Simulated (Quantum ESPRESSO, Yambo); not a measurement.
# ZrSeS (1T monolayer (Janus)): G0W0 with Yambo, start to end, part 3 of 3

Aim: the G0W0 gap of ZrSeS (1T monolayer (Janus)) on PBE with spin-orbit coupling, step by step.

Quantum ESPRESSO 7.5 and Yambo 5.3.0; PBE and many-body steps on it, plane waves. Known limits of the many-body steps: not at the basis limit; exchange with frozen shells missing.

So far. Step 3 (Bands along the symmetry lines): The gap is 0.644 eV, −0.018 eV from the run before at this level. Step 4 (Empty states on the mesh, 6×6×1 mesh, 92 bands): On this mesh the gap is 0.644 eV.

## Step 6: Screening and self-energy, 6×6×1 mesh, 92 bands, screening to 54.4 eV

Now the one-shot GW correction: screening in the RPA, then the self-energy of the levels asked for.

This step: G0W0 on PBE with spin-orbit coupling, plane waves, norm-conserving pseudopotentials.

File gw3.in:

```
HF_and_locXC
gw0
dyson
ppa
em1d
rim_cut
rim_w
RandQpts= 3000000
RandGvec= 100 RL
CUTGeo= "slab z"
RandGvecW= 9 RL
EXXRLvcs= 78 Ry
VXCRLvcs= 312 Ry
Chimod= "HARTREE"
% BndsRnXp
 1 | 92 |
%
NGsBlkXp= 4 Ry
% LongDrXp
 1 | 1 | 0 |
%
% GbndRnge
 1 | 92 |
%
DysSolver= "n"
ExtendOut
PPAPntXp= 27.21138 eV
% QPkrange
 1 | 1 | 31 | 38 |
 4 | 4 | 31 | 38 |
%
```

Launch:

```
OMP_NUM_THREADS=1 mpirun -n 4 yambo -F gw3.in -J gw3 -C gw3 > gw3.log
```

Output:

```text
 Yambo, version 5.3.0

 [02] CORE Variables Setup
 =========================

  [... cell, symmetries and grids as in the set-up ...]

  [02.05] Energies & Occupations
  ==============================

  [X] === General ===
  [X] Electronic Temperature                        :  0.000000  0.000000 [eV K]
  [X] Bosonic    Temperature                        :  0.000000  0.000000 [eV K]
  [X] Finite Temperature mode                       : no
  [X] El. density                                   :  0.17468E+24 [cm-3]
  [X] Fermi Level                                   : -0.510872 [eV]

  [X] === Gaps and Widths ===
  [X] Conduction Band Min                           :  0.644475 [eV]
  [X] Valence Band Max                              :  0.000000 [eV]
  [X] Filled Bands                                  :   34
  [X] Empty Bands                                   :   35   92
  [X] Direct Gap                                    :  1.148071 [eV]
  [X] Direct Gap localized at k                     :  1
  [X] Indirect Gap                                  :  0.644475 [eV]
  [X] Indirect Gap between kpts                     :   1   4
  [X] Last valence band width                       :  1.933355 [eV]
  [X] 1st conduction band width                     :  1.201947 [eV]

 [03] Transferred momenta grid and indexing
 ==========================================

 IBZ Q-points                                      :   7
 BZ  Q-points                                      :   36

 K/Q-points units:
 rlu = crystal or reduced units; cc = cartesian coordinates; iku = interal k-units

 Q [1]          [rlu]:  0.000000  0.000000  0.000000
 Q [2]          [rlu]: -0.13730E-16  0.16667       0.0000
 Q [3]          [rlu]: -0.27460E-16  0.33333       0.0000
 Q [4]          [rlu]:  0.41190E-16 -0.50000       0.0000
 Q [5]          [rlu]:  0.166667  0.166667  0.000000
 Q [6]          [rlu]:  0.166667  0.333333  0.000000
 Q [7]          [rlu]:  0.333333  0.333333  0.000000

 [04] Coloumb potential Random Integration (RIM)
 ===============================================

 Performing RIM of v_slab

  [04.01] RIM initialization
  ==========================

  * Diagonal components only detected *

  8 x (sBL volume)        :  0.041965 [a.u.]
  sBZ random points       :  3000000
  Points outside the sBZ  :  24001124
  RL volume               :  0.188845 [a.u.]
  Integrated volume       :  0.188836 [a.u.]

  [04.02] RIM integrals
  =====================

  Gamma point sphere radius             :  0.040088 [a.u.]
  Points outside the sphere             :  2398760
  [Int_sBZ(q=0) 1/q^2]*(Vol_sBZ)^(-1/3) =:  7.546339
                                 should be <:  7.795600

  Summary of Coulomb integrals for non-metallic bands |Q|[au] RIM/Bare

  Q [1] 0.100000E-4 0.968025 * Q [2] 0.170728 1.024959
  Q [5] 0.295710 1.031685 * Q [3] 0.341456 1.027770
  Q [6] 0.451704 1.018638 * Q [4] 0.512185 1.015183
  Q [7] 0.591420 1.011376
  Non-periodic chartesian directions : none
  Optical renormalization            :  30.23562 [au]
  Polarizability dimension           : length

 [05] Coloumb potential CutOffslab
 =================================

 Cut directionsZ
 Slab Cutoff:Z
 Symmetry test passed : yes

 [06] Dipoles
 ============

  [06.01] Setup: observables and procedures
  =========================================

  [WARNING] [x,Vnl] slows the Dipoles computation. To neglect it rename the ns.kb_pp file

 [07] Dynamic Dielectric Matrix (PPA)
 ====================================

 [WR./gw3//ndb.pp]---------------------------------------------------------------
  Brillouin Zone Q/K grids (IBZ/BZ)                :    7   36    7   36
  RL vectors                                       :  18355 [WF]
  Coulomb cutoff potential                         : slab z
  Electronic Temperature                           :  0.000000 [K]
  Bosonic    Temperature                           :  0.000000 [K]
  PPA    diel. fun.  energies                      : Perdew, Burke & Ernzerhof(X)+Perdew, Burke & Ernzerhof(C)
  wavefunctions                                    : Perdew, Burke & Ernzerhof(X)+Perdew, Burke & Ernzerhof(C)
  Global Gauge                                     : length
  X matrix size                                    :  181
  X band range                                     :    1   92
  X e/h energy range                               : -1.000000 -1.000000 [eV]
  X Time ordering                                  : R
  X Hxc Kernel                                     : HARTREE
  X Drude frequency                                :  0.000000  0.000000
  X poles                                          :  100.0000 [o/o]
  RL vectors in the sum                            :  18355
  [r,Vnl] included                                 : yes
  Field direction                                  :  0.707107E-5  0.707107E-5   0.00000
  BZ energy Double Grid                            : no
  BZ energy DbGd points                            : 0
  BZ Q point size factor                           : -1.000000
  X Optical Averaged directions                    : none

 [08] Local Exchange-Correlation + Non-Local Fock
 ================================================

 [VXC] Plane waves :  122137
 [EXS] Plane waves :  15193

 QP @ state[ 1 ] K range:  1  1
 QP @ state[ 1 ] b range:   31   38
 QP @ state[ 2 ] K range:   4   4
 QP @ state[ 2 ] b range:   31   38

 [xc] Functional : Perdew, Burke & Ernzerhof(X)+Perdew, Burke & Ernzerhof(C)
 [xc] LIBXC used to calculate xc functional
  PP Number of Atomic Species                      :  3
  NLCC RL compoments                               :  122137
  PP Number of Atomic Species                      :  3
  NLCC RL compoments                               :  122137

 [xc] E_xc :  -19.89856 [Ha]
      E_xc :  -39.79713 [Ry]

  Local XC kind (lXC) : Perdew, Burke & Ernzerhof(X)+Perdew, Burke & Ernzerhof(C)
  Non-Local XC kind (nlXC) : Hartree-Fock

  Corrections @ K [1] :  [eV]
 <31|nlXC|31> = -16.68950 -0.33494E-17 <31|lXC|31> = -13.90794 -0.51630E-16
 <32|nlXC|32> = -16.68948 -0.10649E-16 <32|lXC|32> = -13.90792 -0.44254E-17
 <33|nlXC|33> = -16.47580 -0.66369E-18 <33|lXC|33> = -13.88866 -0.15293E-16
 <34|nlXC|34> = -16.47578 -0.18967E-17 <34|lXC|34> = -13.88864 -0.85857E-18
 <35|nlXC|35> = -8.666053  0.23237E-18 <35|lXC|35> = -13.93528  0.45637E-17
 <36|nlXC|36> = -8.666011  0.68763E-18 <36|lXC|36> = -13.93521 -0.19453E-16
 <37|nlXC|37> = -8.604879 -0.18764E-19 <37|lXC|37> = -13.94835  0.31166E-16
 <38|nlXC|38> = -8.604869 -0.42514E-18 <38|lXC|38> = -13.94833  0.16480E-17

  Corrections @ K [4] :  [eV]
 <31|nlXC|31> = -16.38583 -0.95968E-17 <31|lXC|31> = -12.88162  0.18882E-15
 <32|nlXC|32> = -16.38582 -0.58055E-17 <32|lXC|32> = -12.88162  0.47204E-16
 <33|nlXC|33> = -16.58047 -0.33817E-17 <33|lXC|33> = -13.38208 -0.18882E-15
 <34|nlXC|34> = -16.58047  0.75987E-17 <34|lXC|34> = -13.38209 -0.94408E-16
 <35|nlXC|35> = -8.502271 -0.70723E-19 <35|lXC|35> = -12.96491 -0.47204E-16
 <36|nlXC|36> = -8.502268  0.13843E-18 <36|lXC|36> = -12.96491 -0.14161E-15
 <37|nlXC|37> = -8.659387  0.24488E-18 <37|lXC|37> = -15.21313 -0.18882E-15
 <38|nlXC|38> = -8.659386  0.12237E-17 <38|lXC|38> = -15.21313 -0.18882E-15

 [09] Dyson equation: Newton solver
 ==================================

  [09.01] RIM-W interpolation
  ===========================

  [WARNING] RIM-W works only for 2D semiconductors with slab cutoff
  Found compatible q grid: 2D
  q_min[ 1 ]:  0.16667      0.82011E-11   0.0000     [rlu]
   0.166667  0.083333  0.000000 [iku]
  q_min[ 2 ]:  0.13730E-16  0.16667       0.0000     [rlu]
  -0.10270E-10  0.16667       0.0000     [iku]
  G-vectors :   9
  G-vectors loaded:   63
  Number of interpolated frequencies:  2

  Evaluating coefficients q = 0
  Evaluating coefficients q = 0

  [09.02] RIM-W integrals
  =======================

  8 x (sBL volume)        :  0.041965 [a.u.]
  sBZ random points       :  3000000
  Points outside the sBZ  :  24001124
  RL volume               :  0.188845 [a.u.]
  Integrated volume       :  0.188836 [a.u.]

  [09.03] RIM integrals
  =====================

  Comparison between head Wc = W - v averages: < Wc > [au] RIM-W/RIM

   < -Wc [Q = 1] > 0.374430E-1 0.623516E-4 * < -Wc [Q = 2] > 0.004977 0.004796
   < -Wc [Q = 3] > 0.895178E-3 0.877123E-3 * < -Wc [Q = 4] > 0.302571E-3 0.299336E-3
   < -Wc [Q = 5] > 0.001305 0.001273 * < -Wc [Q = 6] > 0.427679E-3 0.422735E-3
   < -Wc [Q = 7] > 0.202413E-3 0.201007E-3

  Comparison between head Wc = W - v averages: < Wc > [au] RIM-W/RIM

   < -Wc [G = 1,G`=0] > 0.374430E-1 0.623516E-4 * < -Wc [G = 2,G`=0] >-0.002109 0.000000
   < -Wc [G = 3,G`=0] >-0.002109 0.000000 * < -Wc [G = 4,G`=0] > 0.348223E-4  0.00000
   < -Wc [G = 5,G`=0] > 0.348410E-4  0.00000 * < -Wc [G = 6,G`=0] > 0.126598E-3  0.00000
   < -Wc [G = 7,G`=0] > 0.126563E-3  0.00000 * < -Wc [G = 8,G`=0] >-0.326176E-4  0.00000
   < -Wc [G = 9,G`=0] >-0.326112E-4  0.00000

 [10] G0W0 (W PPA)
 =================

 [  GW  ] Bands range     :    1   92
 [GW/PPA] G damping       :  0.100000 [eV]

 QP @ state[ 1 ] K range:  1  1
 QP @ state[ 1 ] b range:   31   38
 QP @ state[ 2 ] K range:   4   4
 QP @ state[ 2 ] b range:   31   38

  Sc/G bands                                       :    1   92
  Sc/G damping                                     :  0.100000 ev
  Sc bands terminator                              : no
  Sx RL components                                 :  15193

  QP @ state[ 1 ] K range                          :  1  1
  QP @ state[ 1 ] b range                          :   31   38
  QP @ state[ 2 ] K range                          :   4   4
  QP @ state[ 2 ] b range                          :   31   38
  GF energies kind                                 : Perdew, Burke & Ernzerhof(X)+Perdew, Burke & Ernzerhof(C)
  GF WF`s kind                                     : Perdew, Burke & Ernzerhof(X)+Perdew, Burke & Ernzerhof(C)
  Xs energies kind                                 : Perdew, Burke & Ernzerhof(X)+Perdew, Burke & Ernzerhof(C)
  Xs WF`s kind                                     : Perdew, Burke & Ernzerhof(X)+Perdew, Burke & Ernzerhof(C)

 [14] Game Over & Game summary
```

Numbers from this step:

```
G0W0 gap on the points computed              : 2.264 eV
starting gap on the mesh                     : 0.6445 eV
k of the valence top                         : 0, 0, 0
k of the conduction bottom                   : 0, -0.5, 0
least direct G0W0 gap on the computed points : 3.007 eV
Z at the valence top                         : 0.7462
Z at the conduction bottom                   : 0.7406
```

The gap on the mesh goes from 0.64 eV to 2.26 eV, a correction of +1.62 eV.

Limits: finite bands, cutoff and mesh; exchange with frozen shells missing. v1 is the top filled band, c1 the lowest empty one. The levels before and after the correction (eV, zero at the valence-band top of each column):

```
           conduction bottom  valence top
Kohn-Sham               0.64         0.00
     G0W0               2.26         0.00
```

```
                      level  energy (eV)
Kohn-Sham              Γ v3       -0.214
Kohn-Sham           Γ v2-v1        0.000
Kohn-Sham           Γ c1-c2        1.148
Kohn-Sham              Γ c3        1.153
Kohn-Sham     (0 -0.5 0) v3       -1.553
Kohn-Sham  (0 -0.5 0) v2-v1       -1.100
Kohn-Sham  (0 -0.5 0) c1-c2        0.644
Kohn-Sham     (0 -0.5 0) c3        2.696
     G0W0              Γ v3       -0.253
     G0W0           Γ v2-v1        0.000
     G0W0           Γ c1-c2        3.007
     G0W0              Γ c3        3.016
     G0W0     (0 -0.5 0) v3       -1.748
     G0W0  (0 -0.5 0) v2-v1       -1.227
     G0W0  (0 -0.5 0) c1-c2        2.264
     G0W0     (0 -0.5 0) c3        4.750
```

## Step 7: Where the time went

Times are wall times on the hardware named with each run, good to a factor of about two.

```
                          step   time  memory (GiB)
                  ground state   87 s           1.6
bands along the symmetry lines   56 s          0.97
      empty states on the mesh   51 s           1.4
```

## Step 8: Results

```yaml
pbe_gap: 0.64 eV, indirect
g0w0_gap_on_the_mesh: 2.26 eV
gw_settings: 6×6×1 mesh, 92 bands, screening to 54.4 eV, Godby-Needs plasmon pole
known_limits: not at the basis limit; exchange with frozen shells missing
```

**Reading.** G0W0 moves the gap on the mesh from 0.64 eV to 2.26 eV (+1.62 eV), with Z of 0.75 and 0.74 at the edges. Only 2 of the mesh's irreducible points were corrected, so a valley elsewhere could overtake. The dearest step here is «screening and self-energy». Bands and cutoff are finite, so the gap is not at the basis limit. The miss can reach some tenths of an eV and take either sign; the mesh is an error of its own. In the G0W0 run levels were corrected at 2 k points alone, so a gap called «on the mesh» is the least over those, and an edge elsewhere would be missed. The norm-conserving file of at least one element keeps a d shell over frozen s and p shells of the same row. Exchange with those shells is missing from the self-energy, an error of 0.3 to 0.9 eV in cases checked, whose sign depends on which edge lies on those atoms.

[Paths, hosts, dates, memory and timing lines, banners, echoed tables and standing remarks are left out of the program output.]

[Logs are printed without paths, hosts, clocks, repeated set-up lines and the standing remarks that a program may print on its own settings, such as how far it seeks lower states.]

[Runs of the session that timed out or met a known fault of the program may be left out.]

[Hosts, paths, dates, database ids (printed as entryN), source tags and the programs' standing remarks are cut or masked in the printed files.]
